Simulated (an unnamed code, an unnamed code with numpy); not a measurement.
# AlGa7N8 (alloy, x = 0.875, one random ordering in a cell of 16 atoms, cell built by hand): band edges, effective masses and transport, part 4 of 4

Aim: where do the bands of AlGa7N8 (alloy, x = 0.875, one random ordering in a cell of 16 atoms, cell built by hand) have their extrema, how heavy are electrons and holes, and what Seebeck coefficient follows?

unnamed code; DFT r2SCAN, scalar-relativistic, plane waves, PAW; PAW set soft_1.

So far, gap on the ground-state mesh (eV): step 2 (a first look on a coarse mesh) 2.43; step 3 (relaxing cell and atoms, k-mesh 6×6×6, smearing width 0.02 eV) 2.45; step 6 (k-mesh 6×6×6, smearing width 0.01 eV, other band count) 2.45.

The structure was built from a prototype and need not be the compound's stable phase.

### 7. Transport from the interpolated bands (continued)

Rigid bands, constant relaxation time; rows that the mesh does not resolve are left out; x, y and z agree. Transport, by row, the first 40 of 45 rows:

```
T (K)  doping (cm^-3, + holes)  mu - E_VBM (eV)  S x (uV/K)  sigma/tau x (1/(Ω m s))  kappa_e/tau x (W/(m K s))  S² sigma/tau x (W/(m K² s))  R_H, B along z (cm³/C)  Lorenz number (1e-8 V²/K²)  conductivity mass (m_e)  minority/majority carriers  mean S with tau ~ 1/DOS (uV/K)
  300                 -1.00e21            3.639        -8.6                  6.46e19                    4.79e14                       4.78e9                -0.00622                        2.47                    0.436                    9.10e-63                             0.5
  300                 -3.00e20            3.099         -16                  2.67e19                    1.96e14                       6.79e9                 -0.0208                        2.45                    0.317                    3.70e-53                            -7.3
  300                 -1.00e20            2.804       -31.3                  1.07e19                    7.77e13                      1.05e10                 -0.0625                        2.41                    0.263                    9.90e-48                           -14.6
  300                 -3.00e19            2.624       -61.6                  3.72e18                    2.57e13                      1.41e10                  -0.208                         2.3                    0.227                    3.50e-44                           -35.7
  300                 -3.00e18            2.476      -191.4                  4.24e17                    2.49e12                      1.55e10                   -2.09                        1.96                    0.199                    1.00e-40                          -145.4
  300                 -1.00e18             2.44        -278                  1.44e17                    8.12e11                      1.11e10                   -6.28                        1.89                    0.196                    1.30e-39                          -227.3
  300                 -1.00e17            2.376      -472.6                  1.44e16                    8.02e10                       3.23e9                   -62.8                        1.85                    0.195                    1.50e-37                          -418.8
  300                  1.00e17           0.1841       861.1                  2.74e15                    1.53e10                       2.03e9                    69.7                        1.87                     1.03                    1.50e-37                           802.5
  300                  1.00e18           0.1245       662.7                  2.74e16                    1.53e11                      1.20e10                    6.97                        1.87                     1.03                    1.50e-39                           604.3
  300                  3.00e18            0.096       568.2                  8.22e16                    4.60e11                      2.65e10                    2.32                        1.87                     1.03                    1.70e-40                             510
  300                  1.00e19           0.0644       464.8                  2.74e17                    1.53e12                      5.93e10                   0.694                        1.86                     1.03                    1.50e-41                           407.6
  300                  3.00e19           0.0348       371.1                  8.28e17                    4.61e12                      1.14e11                   0.229                        1.86                     1.02                    1.60e-42                           316.5
  300                  1.00e20         -4.00e-4       270.1                  2.80e18                    1.54e13                      2.04e11                  0.0669                        1.84                     1.01                    1.20e-43                           223.7
  300                  3.00e20          -0.0397       180.6                  8.68e18                    4.80e13                      2.83e11                  0.0211                        1.84                    0.974                    8.90e-45                           149.4
  300                  1.00e21          -0.1076        91.4                  2.98e19                    1.85e14                      2.49e11                 0.00596                        2.07                    0.946                    1.90e-46                            70.4
  600                 -3.00e20            3.093       -33.7                  2.66e19                    3.80e14                      3.01e10                 -0.0208                        2.39                    0.318                    1.40e-26                           -12.3
  600                 -1.00e20            2.796       -61.6                  1.06e19                    1.46e14                      4.02e10                 -0.0626                        2.29                    0.266                    1.30e-23                             -31
  600                 -3.00e19            2.608      -115.2                  3.61e18                    4.59e13                      4.79e10                  -0.209                        2.12                    0.234                    1.60e-21                           -74.1
  600                 -1.00e19            2.506      -186.3                  1.28e18                    1.52e13                      4.44e10                  -0.629                        1.98                     0.22                    3.50e-20                          -137.4
  600                 -3.00e18            2.425      -279.9                  3.95e17                    4.49e12                      3.09e10                    -2.1                         1.9                    0.214                    5.60e-19                          -226.8
  600                 -1.00e18            2.363      -371.4                  1.33e17                    1.49e12                      1.83e10                    -6.3                        1.87                    0.212                    5.60e-18                          -316.8
  600                 -1.00e17            2.241      -568.3                  1.33e16                    1.49e11                       4.31e9                     -63                        1.86                    0.211                    5.90e-16                            -513
  600                  1.00e17           0.4279       937.7                  2.88e15                    2.87e10                       2.53e9                    62.4                        1.66                    0.979                    5.90e-16                           898.2
  600                  1.00e18           0.3088       739.3                  2.88e16                    2.87e11                      1.57e10                    6.24                        1.66                    0.979                    5.90e-18                           699.9
  600                  3.00e18           0.2519       644.6                  8.64e16                    8.61e11                      3.59e10                    2.08                        1.66                    0.979                    6.60e-19                           605.2
  600                  1.00e19           0.1894       540.9                  2.88e17                    2.87e12                      8.42e10                   0.624                        1.66                    0.979                    5.90e-20                           501.7
  600                  3.00e19           0.1318       446.4                  8.64e17                    8.64e12                      1.72e11                   0.208                        1.67                    0.978                    6.40e-21                           407.7
  600                  1.00e20           0.0666       343.2                  2.89e18                    2.90e13                      3.40e11                   0.062                        1.68                    0.976                    5.50e-22                           305.9
  600                  3.00e20           0.0016       250.1                  8.70e18                    8.92e13                      5.44e11                  0.0204                        1.71                    0.971                    5.20e-23                           215.8
  600                  1.00e21          -0.0891       152.9                  2.90e19                    3.17e14                      6.78e11                   0.006                        1.82                    0.972                    2.70e-24                             123
  900                 -3.00e20            3.084       -50.3                  2.63e19                    5.49e14                      6.66e10                 -0.0209                        2.32                    0.322                    1.30e-17                           -19.1
  900                 -1.00e20            2.782         -90                  1.04e19                    2.04e14                      8.41e10                 -0.0628                        2.18                    0.271                    2.00e-15                           -49.4
  900                 -3.00e19            2.582      -158.2                  3.47e18                    6.30e13                      8.68e10                   -0.21                        2.02                    0.243                    8.60e-14                          -108.6
  900                 -1.00e19             2.46      -238.3                  1.21e18                    2.10e13                      6.88e10                  -0.632                        1.92                    0.233                    1.20e-12                          -183.9
  900                 -3.00e18            2.353      -336.1                  3.71e17                    6.27e12                      4.19e10                   -2.11                        1.88                    0.228                    1.70e-11                          -279.5
  900                 -1.00e18            2.263        -429                  1.24e17                    2.09e12                      2.29e10                   -6.32                        1.87                    0.227                    1.60e-10                          -371.6
  900                 -1.00e17            2.083      -626.6                  1.25e16                    2.09e11                       4.89e9                   -63.2                        1.86                    0.226                     1.60e-8                          -568.9
  900                  1.00e17           0.6914       979.6                  2.82e15                    3.88e10                       2.71e9                    60.4                        1.53                    0.998                     1.60e-8                             943
  900                  1.00e18           0.5128       781.2                  2.82e16                    3.88e11                      1.72e10                    6.04                        1.53                    0.998                    1.60e-10                           744.6
  900                  3.00e18           0.4275       686.5                  8.47e16                    1.17e12                      3.99e10                    2.01                        1.53                    0.998                    1.80e-11                           649.9
```

Mean of the diagonal. Seebeck coefficient against p-type doping:

```
p-type doping (cm^-3)  300 K (μV/K)  600 K (μV/K)  900 K (μV/K)
               1.0e17           861           938           980
               1.0e18           663           739           781
               3.0e18           568           645           686
               1.0e19           465           541           583
               3.0e19           371           446           488
               1.0e20           270           343           385
               3.0e20           181           250           291
               1.0e21          91.4           153           190
```

The density of states has structure finer than the step of the table below, so its rows give means over 0.2 eV, whole bins alone (the curve runs from -1.5 to 3.94 eV). Peaks (eV: height): -1.38: 11.9, -1.02: 11.9, -0.84: 11.2, -0.42: 6.10.

Table of density of states by energy, zero at the valence-band maximum; means over each step:

```
energy (eV)  density of states (states/eV/cell)
       -1.4                                11.1
       -1.2                                11.0
       -1.0                                10.1
       -0.8                                8.36
       -0.6                                5.25
       -0.4                                4.91
       -0.2                                3.18
        0.0                               0.762
        0.2                                   0
        0.4                                   0
        0.6                                   0
        0.8                                   0
        1.0                                   0
        1.2                                   0
        1.4                                   0
        1.6                                   0
        1.8                                   0
        2.0                                   0
        2.2                                   0
        2.4                             0.00395
        2.6                              0.0437
        2.8                              0.0886
        3.0                               0.134
        3.2                               0.181
        3.4                                0.24
        3.6                               0.307
        3.8                               0.490
```

Settings: bands on 8×8×8 points, 216 star functions (5 a point), sums on 60×60×60; no shift of the gap.

The thermal density-of-states mass of electrons, 0.18 mₑ, agrees with 0.19 mₑ from the curvature and the valley count.

### 8. Outcome

| Property | Result |
| --- | --- |
| gap | 2.453 eV, direct |
| valence-band maximum | Γ |
| conduction-band minimum | Γ |
| electron masses (mₑ) | 0.191, 0.191, 0.191 |
| hole masses along [100], from the top branch down (mₑ) | 0.932, 0.932, 0.199 |
| hole masses along [111], from the top branch down (mₑ) | 2.17, 2.17, 0.16 |
| Seebeck coefficient at 300 K, p-type 1e19 cm⁻³ (x, y, z) | 465, 465, 465 µV/K |

What this shows: AlGa7N8 (alloy, x = 0.875, one random ordering in a cell of 16 atoms, cell built by hand) has a direct gap of 2.45 eV at this level, from Γ to Γ, with conductivity masses of 0.19 mₑ (from the curvature) for electrons and 1.0 mₑ (thermal average) for holes. The conduction valley is nearly isotropic. The valence top is 3-fold degenerate, so holes have several branches whose masses depend on direction. Spin–orbit coupling, left out here, would split a branch off, which lowers the hole density of states and the p-type Seebeck coefficient. At 1e20 cm⁻³ and 300 K the power factor over τ is larger for holes, by a factor of 19; equal relaxation times are assumed, which favours heavy bands. In a two-band k·p picture mₑ/m* = 1 + E_P/E_g, which gives a Kane energy of 10 eV: the mass scales with the gap, so a level that opens the gap makes the electrons heavier. Between 1e17 and 1e18 cm⁻³ the Seebeck coefficient of holes falls by 198 µV/K, the (k/e) ln 10 = 198 µV/K a decade of a non-degenerate gas. Semilocal functionals usually give gaps that are too small, and light masses that are too light along with them. Spin–orbit coupling is left out, which can shift and split bands of the heavier elements. The PAW files were made for PBE, whichever functional acts on the valence electrons. One small ordered cell stands for the alloy; a random alloy has other splittings and another bowing.

Wall times in the study that this comes from, which may hold more runs than are used here (unnamed code, r2SCAN, AlGa7N8, 16 atoms, cutoff 600 eV), all on 4 threads of Intel Xeon at 2.50GHz (Skylake/Cascade Lake), shared host:

| run | k-mesh | dense mesh | runs | wall time |
| --- | --- | --- | --- | --- |
| SCF | 4×4×4 | – | 1 | 55 s |
| cell relaxation | 6×6×6 | – | 2 | 2.6 to 5.4 min each |
| SCF, dense-mesh levels and bands, from a saved state | 6×6×6 | 8×8×8 | 1 | 2.5 min |
| SCF and states at listed k-points, from a saved state | 6×6×6 | – | 1 | 3.4 min |

Each time is that of one step. Some steps read the files of earlier runs, which need not all be listed here.

[Launcher and loader lines and one remark on files are left out of these logs.]

[Logs are printed without paths, hosts, clocks, repeated set-up lines and the standing remarks that a program may print on its own settings, such as how far it seeks lower states.]

[Hosts, paths, dates, database ids (printed as entryN), source tags and the programs' standing remarks are cut or masked in the printed files.]
